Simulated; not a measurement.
# A breaking trace: apex to apex contact, between Al (111) faces with pyramids, part 4 of 6

Aim: conductance and force as the electrodes are drawn apart.

DFT PBE, plane waves, PAW; relaxation of a junction, electrodes held but for their tips (the session's first sound run).

So far, conductance of the junction (G₀): step 3 (transmission between the leads, displacement -1 Å) 0.725; step 5 (displacement -0.7 Å) 0.769; step 7 (displacement -0.4 Å) 0.848.

## 8. Relaxing the junction, displacement -0.1 Å

This step: DFT PBE, plane waves, PAW; relaxation of a junction, electrodes held but for their tips.

The electrodes are moved to a displacement of -0.1 Å, starting from the last relaxed geometry, with the added length put in thirds behind each tip atom and into one gap between the tips; the free atoms then relax.

The cell differs from the one that the last finished run ended in (c 22.837 → 23.137 Å).

Contents of input.yaml:

```yaml
crystal:
  lattice:
    - [8.570134188, 0.0, 0.0]
    - [4.285067094, 7.4219539206, 0.0]
    - [0.0, 0.0, 23.1369467319]
  atoms:
    - { symbol: Al, position: [0.722222222, 0.722222222, 0.0] }
    - { symbol: Al, position: [0.722222222, 0.055555556, 0.0] }
    - { symbol: Al, position: [0.722222222, 0.388888889, 0.0] }
    - { symbol: Al, position: [0.055555556, 0.722222222, 0.0] }
    - { symbol: Al, position: [0.055555556, 0.055555556, 0.0] }
    - { symbol: Al, position: [0.055555556, 0.388888889, 0.0] }
    - { symbol: Al, position: [0.388888889, 0.722222222, 0.0] }
    - { symbol: Al, position: [0.388888889, 0.055555556, 0.0] }
    - { symbol: Al, position: [0.388888889, 0.388888889, 0.0] }
    - { symbol: Al, position: [0.833333333, 0.833333333, 0.100812571] }
    - { symbol: Al, position: [0.833333333, 0.166666667, 0.100812571] }
    - { symbol: Al, position: [0.833333333, 0.5, 0.100812571] }
    - { symbol: Al, position: [0.166666667, 0.833333333, 0.100812571] }
    - { symbol: Al, position: [0.166666667, 0.166666667, 0.100812571] }
    - { symbol: Al, position: [0.166666667, 0.5, 0.100812571] }
    - { symbol: Al, position: [0.5, 0.833333333, 0.100812571] }
    - { symbol: Al, position: [0.5, 0.166666667, 0.100812571] }
    - { symbol: Al, position: [0.5, 0.5, 0.100812571] }
    - { symbol: Al, position: [0.944444444, 0.944444444, 0.201625142] }
    - { symbol: Al, position: [0.944444444, 0.277777778, 0.201625142] }
    - { symbol: Al, position: [0.944444444, 0.611111111, 0.201625142] }
    - { symbol: Al, position: [0.277777778, 0.944444444, 0.201625142] }
    - { symbol: Al, position: [0.277777778, 0.277777778, 0.201625142] }
    - { symbol: Al, position: [0.277777778, 0.611111111, 0.201625142] }
    - { symbol: Al, position: [0.611111111, 0.944444444, 0.201625142] }
    - { symbol: Al, position: [0.611111111, 0.277777778, 0.201625142] }
    - { symbol: Al, position: [0.611111111, 0.611111111, 0.201625142] }
    - { symbol: Al, position: [0.387056031, 0.387056031, 0.294914572] }
    - { symbol: Al, position: [0.725887938, 0.387056031, 0.294914572] }
    - { symbol: Al, position: [0.387056031, 0.725887938, 0.294914572] }
    - { symbol: Al, position: [0.5, 0.5, 0.387871266] }
    - { symbol: Al, position: [0.5, 0.5, 0.511316163] }
    - { symbol: Al, position: [0.612943969, 0.612943969, 0.604272857] }
    - { symbol: Al, position: [0.274112062, 0.612943969, 0.604272857] }
    - { symbol: Al, position: [0.612943969, 0.274112062, 0.604272857] }
    - { symbol: Al, position: [0.388888889, 0.388888889, 0.697562287] }
    - { symbol: Al, position: [0.388888889, 0.722222222, 0.697562287] }
    - { symbol: Al, position: [0.388888889, 0.055555556, 0.697562287] }
    - { symbol: Al, position: [0.722222222, 0.388888889, 0.697562287] }
    - { symbol: Al, position: [0.722222222, 0.722222222, 0.697562287] }
    - { symbol: Al, position: [0.722222222, 0.055555556, 0.697562287] }
    - { symbol: Al, position: [0.055555556, 0.388888889, 0.697562287] }
    - { symbol: Al, position: [0.055555556, 0.722222222, 0.697562287] }
    - { symbol: Al, position: [0.055555556, 0.055555556, 0.697562287] }
    - { symbol: Al, position: [0.5, 0.5, 0.798374858] }
    - { symbol: Al, position: [0.5, 0.833333333, 0.798374858] }
    - { symbol: Al, position: [0.5, 0.166666667, 0.798374858] }
    - { symbol: Al, position: [0.833333333, 0.5, 0.798374858] }
    - { symbol: Al, position: [0.833333333, 0.833333333, 0.798374858] }
    - { symbol: Al, position: [0.833333333, 0.166666667, 0.798374858] }
    - { symbol: Al, position: [0.166666667, 0.5, 0.798374858] }
    - { symbol: Al, position: [0.166666667, 0.833333333, 0.798374858] }
    - { symbol: Al, position: [0.166666667, 0.166666667, 0.798374858] }
    - { symbol: Al, position: [0.611111111, 0.611111111, 0.899187429] }
    - { symbol: Al, position: [0.611111111, 0.944444444, 0.899187429] }
    - { symbol: Al, position: [0.611111111, 0.277777778, 0.899187429] }
    - { symbol: Al, position: [0.944444444, 0.611111111, 0.899187429] }
    - { symbol: Al, position: [0.944444444, 0.944444444, 0.899187429] }
    - { symbol: Al, position: [0.944444444, 0.277777778, 0.899187429] }
    - { symbol: Al, position: [0.277777778, 0.611111111, 0.899187429] }
    - { symbol: Al, position: [0.277777778, 0.944444444, 0.899187429] }
    - { symbol: Al, position: [0.277777778, 0.277777778, 0.899187429] }
kpoints:
  mp_grid: { grid: [2, 2, 1] }
scf:
  occupations: { method: fermi_dirac, width: 0.1 }
hamiltonian:
  xc: pbe
relax:
  constraints:
    - { sites: [0, 1, 2, 3, 4, 5, 6, 7, 8, 9, 10, 11, 12, 13, 14, 15, 16, 17, 18, 19, 20, 21, 22, 23, 24, 25, 26, 35, 36, 37, 38, 39, 40, 41, 42, 43, 44, 45, 46, 47, 48, 49, 50, 51, 52, 53, 54, 55, 56, 57, 58, 59, 60, 61] }
  f_tol: 0.06
  max_steps: 35
basis:
  ecutwfc: "350 eV"
```

Run with:

```
dft run input.yaml --threads 8 --pin off --max-ram 20480MiB --backend cpu --events-out ev --progress --plain --runs-dir out
```

Numbers of over 12 decimals in the logs are rounded to 6 here.

The log of the run:

```text
[...]
Crystal: 62 atoms, lattice volume = 1471.675 Å³
Basis set: ecut = 350 eV, 21857 PW (Γ), exchange–correlation on 108×108×288 points (8 copies of the dense FFT grid, shifted against one another)
Bands: 155, of which v1, the nominal top of the filled ones, is band 93 counted from 1 (92 counted from 0)
Symmetry: 12 space group operations
[...]
k-points: 2 of 4
[...]
- { symbol: Al, position: [0.055556, 0.055556, 0.0] }
    - { symbol: Al, position: [0.055556, 0.388889, 0.0] }
    - { symbol: Al, position: [0.388889, 0.722222, 0.0] }
    - { symbol: Al, position: [0.388889, 0.055556, 0.0] }
[...]
- { symbol: Al, position: [0.944444, 0.277777778, 0.899187429] }
    - { symbol: Al, position: [0.277778, 0.611111111, 0.899187429] }
    - { symbol: Al, position: [0.277778, 0.944444, 0.899187429] }
    - { symbol: Al, position: [0.277778, 0.277777778, 0.899187429] }
[key lines of the parts left out:]
SCF converged after 6 iterations
Free energy (F): -33316.283808 eV
Fermi energy:    4.297360 eV
```

Elapsed: 7 s, on 8 threads of Arm Neoverse V2, shared host; peak memory 2.2 GiB.

Relaxation path:

| step | energy less that of the first step (eV) | largest force component (eV/Å) |
| --- | --- | --- |
| 1 | 0.0000 | 0.3641 |
| 2 | -0.0236 | 0.0943 |
| 3 | -0.0252 | 0.0007 |

Forces are held to the 12 operations that the run works with; a distortion that breaks them can't arise in this run.

The atoms that moved most (Å):

| atom | dx | dy | dz | length |
| --- | --- | --- | --- | --- |
| Al32 | 0.000 | 0.000 | 0.029 | 0.029 |
| Al31 | 0.000 | 0.000 | -0.029 | 0.029 |
| Al28 | 0.011 | 0.006 | 0.018 | 0.022 |
| Al30 | 0.000 | -0.012 | 0.018 | 0.022 |
| Al29 | -0.011 | 0.006 | 0.018 | 0.022 |
| Al35 | 0.000 | 0.012 | -0.018 | 0.022 |
| Al34 | 0.011 | -0.006 | -0.018 | 0.022 |
| Al33 | -0.011 | -0.006 | -0.018 | 0.022 |

The largest force component on a free atom ends at 0.001 eV/Å, under the limit of 0.06. 

## 9. Transmission, displacement -0.1 Å

This step: DFT PBE, plane waves, PAW; transmission of a junction between electrodes.

The transmission is computed for this geometry in the same way.

Contents of input.yaml:

```yaml
crystal:
  lattice:
    - [8.570134188, 0.0, 0.0]
    - [4.285067094, 7.4219539206, 0.0]
    - [0.0, 0.0, 23.1369467319]
  atoms:
    - { symbol: Al, position: [0.722222222, 0.722222222, 0.0] }
    - { symbol: Al, position: [0.722222222, 0.055555556, 0.0] }
    - { symbol: Al, position: [0.722222222, 0.388888889, 0.0] }
    - { symbol: Al, position: [0.055555556, 0.722222222, 0.0] }
    - { symbol: Al, position: [0.0555555557, 0.0555555557, 0.0] }
    - { symbol: Al, position: [0.0555555557, 0.3888888887, 0.0] }
    - { symbol: Al, position: [0.388888889, 0.722222222, 0.0] }
    - { symbol: Al, position: [0.3888888887, 0.0555555557, 0.0] }
    - { symbol: Al, position: [0.388888889, 0.388888889, 0.0] }
    - { symbol: Al, position: [0.8333333333, 0.8333333333, 0.100812571] }
    - { symbol: Al, position: [0.833333333, 0.166666667, 0.100812571] }
    - { symbol: Al, position: [0.833333333, 0.5, 0.100812571] }
    - { symbol: Al, position: [0.166666667, 0.833333333, 0.100812571] }
    - { symbol: Al, position: [0.1666666667, 0.1666666667, 0.100812571] }
    - { symbol: Al, position: [0.166666667, 0.5, 0.100812571] }
    - { symbol: Al, position: [0.5, 0.833333333, 0.100812571] }
    - { symbol: Al, position: [0.5, 0.166666667, 0.100812571] }
    - { symbol: Al, position: [0.5, 0.5, 0.100812571] }
    - { symbol: Al, position: [0.9444444443, 0.9444444443, 0.201625142] }
    - { symbol: Al, position: [0.944444444, 0.277777778, 0.201625142] }
    - { symbol: Al, position: [0.9444444443, 0.6111111113, 0.201625142] }
    - { symbol: Al, position: [0.277777778, 0.944444444, 0.201625142] }
    - { symbol: Al, position: [0.277777778, 0.277777778, 0.201625142] }
    - { symbol: Al, position: [0.277777778, 0.611111111, 0.201625142] }
    - { symbol: Al, position: [0.6111111113, 0.9444444443, 0.201625142] }
    - { symbol: Al, position: [0.611111111, 0.277777778, 0.201625142] }
    - { symbol: Al, position: [0.611111111, 0.611111111, 0.201625142] }
    - { symbol: Al, position: [0.387894592, 0.387894592, 0.2956725776] }
    - { symbol: Al, position: [0.7242108159, 0.387894592, 0.2956725776] }
    - { symbol: Al, position: [0.387894592, 0.7242108159, 0.2956725776] }
    - { symbol: Al, position: [0.5, 0.5, 0.3866150679] }
    - { symbol: Al, position: [0.5, 0.5, 0.5125723611] }
    - { symbol: Al, position: [0.612105408, 0.612105408, 0.6035148514] }
    - { symbol: Al, position: [0.2757891841, 0.612105408, 0.6035148514] }
    - { symbol: Al, position: [0.612105408, 0.2757891841, 0.6035148514] }
    - { symbol: Al, position: [0.388888889, 0.388888889, 0.697562287] }
    - { symbol: Al, position: [0.388888889, 0.722222222, 0.697562287] }
    - { symbol: Al, position: [0.3888888887, 0.0555555557, 0.697562287] }
    - { symbol: Al, position: [0.722222222, 0.388888889, 0.697562287] }
    - { symbol: Al, position: [0.722222222, 0.722222222, 0.697562287] }
    - { symbol: Al, position: [0.722222222, 0.055555556, 0.697562287] }
    - { symbol: Al, position: [0.0555555557, 0.3888888887, 0.697562287] }
    - { symbol: Al, position: [0.055555556, 0.722222222, 0.697562287] }
    - { symbol: Al, position: [0.0555555557, 0.0555555557, 0.697562287] }
    - { symbol: Al, position: [0.5, 0.5, 0.798374858] }
    - { symbol: Al, position: [0.5, 0.833333333, 0.798374858] }
    - { symbol: Al, position: [0.5, 0.166666667, 0.798374858] }
    - { symbol: Al, position: [0.833333333, 0.5, 0.798374858] }
    - { symbol: Al, position: [0.8333333333, 0.8333333333, 0.798374858] }
    - { symbol: Al, position: [0.833333333, 0.166666667, 0.798374858] }
    - { symbol: Al, position: [0.166666667, 0.5, 0.798374858] }
    - { symbol: Al, position: [0.166666667, 0.833333333, 0.798374858] }
    - { symbol: Al, position: [0.1666666667, 0.1666666667, 0.798374858] }
    - { symbol: Al, position: [0.611111111, 0.611111111, 0.899187429] }
    - { symbol: Al, position: [0.6111111113, 0.9444444443, 0.899187429] }
    - { symbol: Al, position: [0.611111111, 0.277777778, 0.899187429] }
    - { symbol: Al, position: [0.9444444443, 0.6111111113, 0.899187429] }
    - { symbol: Al, position: [0.9444444443, 0.9444444443, 0.899187429] }
    - { symbol: Al, position: [0.944444444, 0.277777778, 0.899187429] }
    - { symbol: Al, position: [0.277777778, 0.611111111, 0.899187429] }
    - { symbol: Al, position: [0.277777778, 0.944444444, 0.899187429] }
    - { symbol: Al, position: [0.277777778, 0.277777778, 0.899187429] }
kpoints:
  mp_grid: { grid: [4, 4, 1] }
scf:
  occupations: { method: fermi_dirac, width: 0.1 }
hamiltonian:
  xc: pbe
output:
  transmission:
    leads: [[53, 0]]
    e_range: [-0.28, 0.28]
    de: 0.035
    kmesh: [4, 4]
  write_potential: true
  write_density: true
  volumetric_format: npy
```

The log of the run:

```text
[...]
Crystal: 62 atoms, lattice volume = 1471.675 Å³
Basis set: ecut = 420 eV, 28799 PW (Γ)
Bands: 155, of which v1, the nominal top of the filled ones, is band 93 counted from 1 (92 counted from 0)
Symmetry: 12 space group operations
[...]
k-points: 4 of 16
[...]
--- Transmission ---
  basis      : 559 plane waves across, 29 finite elements along
  points     : 4, standing for a mesh of 4 x 4
[...]
filled         : 13.0 meV over the level at which it is neutral
    channels       : 1.168750e1 a spin
[...]
junction   : crystal 0 to crystal 0, -0.47 to 20.34 Å
    transmission   : 9.308748e-1 a spin
[...]
resistance     : 8.0947e-3 Ω µm² beyond half of each lead's own
[key lines of the parts left out:]
SCF converged after 7 iterations
Free energy (F): -33315.680257 eV
Fermi energy:    4.284090 eV
```

The job ended after 8.9 min (8 threads; peak memory 4.9 GiB).

Table of transmission, one spin by energy, zero at the Fermi level:

| energy (eV) | transmission, one spin |
| --- | --- |
| -0.280 | 0.903 |
| -0.245 | 0.910 |
| -0.210 | 0.935 |
| -0.175 | 0.945 |
| -0.140 | 0.973 |
| -0.105 | 1.07 |
| -0.070 | 0.955 |
| -0.035 | 0.913 |
| 0.000 | 0.931 |
| 0.035 | 0.937 |
| 0.070 | 0.957 |
| 0.105 | 0.980 |
| 0.140 | 1.000 |
| 0.175 | 1.02 |
| 0.210 | 1.04 |
| 0.245 | 1.05 |
| 0.280 | 1.06 |

The conductance is 0.935 G₀. The conductance is 1.1 times that of the last run that gave one. The lead's Hamiltonian steps by 41.2 meV, which the program calls too much for a lead. The largest term of the program's error estimate is 245 %, from the steps of its leads' Hamiltonians or their offsets.

## 10. Relaxing the junction, displacement 0.3 Å

This step: DFT PBE, plane waves, PAW; relaxation of a junction, electrodes held but for their tips.

The electrodes are moved to a displacement of 0.3 Å, starting from the last relaxed geometry, with the added length put in thirds behind each tip atom and into one gap between the tips; the free atoms then relax.

The cell differs from the one that the last finished run ended in (c 23.137 → 23.537 Å).

Contents of input.yaml:

```yaml
crystal:
  lattice:
    - [8.570134188, 0.0, 0.0]
    - [4.285067094, 7.4219539206, 0.0]
    - [0.0, 0.0, 23.5369467319]
  atoms:
    - { symbol: Al, position: [0.722222222, 0.722222222, 0.0] }
    - { symbol: Al, position: [0.722222222, 0.055555556, 0.0] }
    - { symbol: Al, position: [0.722222222, 0.388888889, 0.0] }
    - { symbol: Al, position: [0.055555556, 0.722222222, 0.0] }
    - { symbol: Al, position: [0.055555556, 0.055555556, 0.0] }
    - { symbol: Al, position: [0.055555556, 0.388888889, 0.0] }
    - { symbol: Al, position: [0.388888889, 0.722222222, 0.0] }
    - { symbol: Al, position: [0.388888889, 0.055555556, 0.0] }
    - { symbol: Al, position: [0.388888889, 0.388888889, 0.0] }
    - { symbol: Al, position: [0.833333333, 0.833333333, 0.099099306] }
    - { symbol: Al, position: [0.833333333, 0.166666667, 0.099099306] }
    - { symbol: Al, position: [0.833333333, 0.5, 0.099099306] }
    - { symbol: Al, position: [0.166666667, 0.833333333, 0.099099306] }
    - { symbol: Al, position: [0.166666667, 0.166666667, 0.099099306] }
    - { symbol: Al, position: [0.166666667, 0.5, 0.099099306] }
    - { symbol: Al, position: [0.5, 0.833333333, 0.099099306] }
    - { symbol: Al, position: [0.5, 0.166666667, 0.099099306] }
    - { symbol: Al, position: [0.5, 0.5, 0.099099306] }
    - { symbol: Al, position: [0.944444444, 0.944444444, 0.198198612] }
    - { symbol: Al, position: [0.944444444, 0.277777778, 0.198198612] }
    - { symbol: Al, position: [0.944444444, 0.611111111, 0.198198612] }
    - { symbol: Al, position: [0.277777778, 0.944444444, 0.198198612] }
    - { symbol: Al, position: [0.277777778, 0.277777778, 0.198198612] }
    - { symbol: Al, position: [0.277777778, 0.611111111, 0.198198612] }
    - { symbol: Al, position: [0.611111111, 0.944444444, 0.198198612] }
    - { symbol: Al, position: [0.611111111, 0.277777778, 0.198198612] }
    - { symbol: Al, position: [0.611111111, 0.611111111, 0.198198612] }
    - { symbol: Al, position: [0.387894592, 0.387894592, 0.290647753] }
    - { symbol: Al, position: [0.724210816, 0.387894592, 0.290647753] }
    - { symbol: Al, position: [0.387894592, 0.724210816, 0.290647753] }
    - { symbol: Al, position: [0.5, 0.5, 0.385709568] }
    - { symbol: Al, position: [0.5, 0.5, 0.515191126] }
    - { symbol: Al, position: [0.612105408, 0.612105408, 0.610252941] }
    - { symbol: Al, position: [0.275789184, 0.612105408, 0.610252941] }
    - { symbol: Al, position: [0.612105408, 0.275789184, 0.610252941] }
    - { symbol: Al, position: [0.388888889, 0.388888889, 0.702702082] }
    - { symbol: Al, position: [0.388888889, 0.722222222, 0.702702082] }
    - { symbol: Al, position: [0.388888889, 0.055555556, 0.702702082] }
    - { symbol: Al, position: [0.722222222, 0.388888889, 0.702702082] }
    - { symbol: Al, position: [0.722222222, 0.722222222, 0.702702082] }
    - { symbol: Al, position: [0.722222222, 0.055555556, 0.702702082] }
    - { symbol: Al, position: [0.055555556, 0.388888889, 0.702702082] }
    - { symbol: Al, position: [0.055555556, 0.722222222, 0.702702082] }
    - { symbol: Al, position: [0.055555556, 0.055555556, 0.702702082] }
    - { symbol: Al, position: [0.5, 0.5, 0.801801388] }
    - { symbol: Al, position: [0.5, 0.833333333, 0.801801388] }
    - { symbol: Al, position: [0.5, 0.166666667, 0.801801388] }
    - { symbol: Al, position: [0.833333333, 0.5, 0.801801388] }
    - { symbol: Al, position: [0.833333333, 0.833333333, 0.801801388] }
    - { symbol: Al, position: [0.833333333, 0.166666667, 0.801801388] }
    - { symbol: Al, position: [0.166666667, 0.5, 0.801801388] }
    - { symbol: Al, position: [0.166666667, 0.833333333, 0.801801388] }
    - { symbol: Al, position: [0.166666667, 0.166666667, 0.801801388] }
    - { symbol: Al, position: [0.611111111, 0.611111111, 0.900900694] }
    - { symbol: Al, position: [0.611111111, 0.944444444, 0.900900694] }
    - { symbol: Al, position: [0.611111111, 0.277777778, 0.900900694] }
    - { symbol: Al, position: [0.944444444, 0.611111111, 0.900900694] }
    - { symbol: Al, position: [0.944444444, 0.944444444, 0.900900694] }
    - { symbol: Al, position: [0.944444444, 0.277777778, 0.900900694] }
    - { symbol: Al, position: [0.277777778, 0.611111111, 0.900900694] }
    - { symbol: Al, position: [0.277777778, 0.944444444, 0.900900694] }
    - { symbol: Al, position: [0.277777778, 0.277777778, 0.900900694] }
kpoints:
  mp_grid: { grid: [2, 2, 1] }
scf:
  occupations: { method: fermi_dirac, width: 0.1 }
hamiltonian:
  xc: pbe
relax:
  constraints:
    - { sites: [0, 1, 2, 3, 4, 5, 6, 7, 8, 9, 10, 11, 12, 13, 14, 15, 16, 17, 18, 19, 20, 21, 22, 23, 24, 25, 26, 35, 36, 37, 38, 39, 40, 41, 42, 43, 44, 45, 46, 47, 48, 49, 50, 51, 52, 53, 54, 55, 56, 57, 58, 59, 60, 61] }
  f_tol: 0.06
  max_steps: 35
basis:
  ecutwfc: "350 eV"
```

The log of the run:

```text
[...]
Crystal: 62 atoms, lattice volume = 1497.118 Å³
Basis set: ecut = 350 eV, 22181 PW (Γ), exchange–correlation on 108×108×288 points (8 copies of the dense FFT grid, shifted against one another)
Bands: 155, of which v1, the nominal top of the filled ones, is band 93 counted from 1 (92 counted from 0)
Symmetry: 12 space group operations
[...]
k-points: 2 of 4
[...]
- { symbol: Al, position: [0.055556, 0.055556, 0.0] }
    - { symbol: Al, position: [0.055556, 0.388889, 0.0] }
    - { symbol: Al, position: [0.388889, 0.722222, 0.0] }
    - { symbol: Al, position: [0.388889, 0.055556, 0.0] }
[...]
- { symbol: Al, position: [0.944444, 0.277778, 0.900900694] }
    - { symbol: Al, position: [0.277777778, 0.611111, 0.900900694] }
    - { symbol: Al, position: [0.277778, 0.944444, 0.900900694] }
    - { symbol: Al, position: [0.277778, 0.277778, 0.900900694] }
[key lines of the parts left out:]
SCF converged after 6 iterations
Free energy (F): -33315.943267 eV
Fermi energy:    4.157071 eV
```

Elapsed: 6.9 s, on 8 threads; peak memory 2.2 GiB; 50 s of CPU time.

The largest force component on a free atom ends at 0.008 eV/Å, under the limit of 0.06. 

(Continued in part 5 of 6.)

[Logs are printed without paths, hosts, clocks, repeated set-up lines and the standing remarks that a program may print on its own settings, such as how far it seeks lower states.]

[Hosts, paths, dates, database ids (printed as entryN), source tags and the programs' standing remarks are cut or masked in the printed files.]
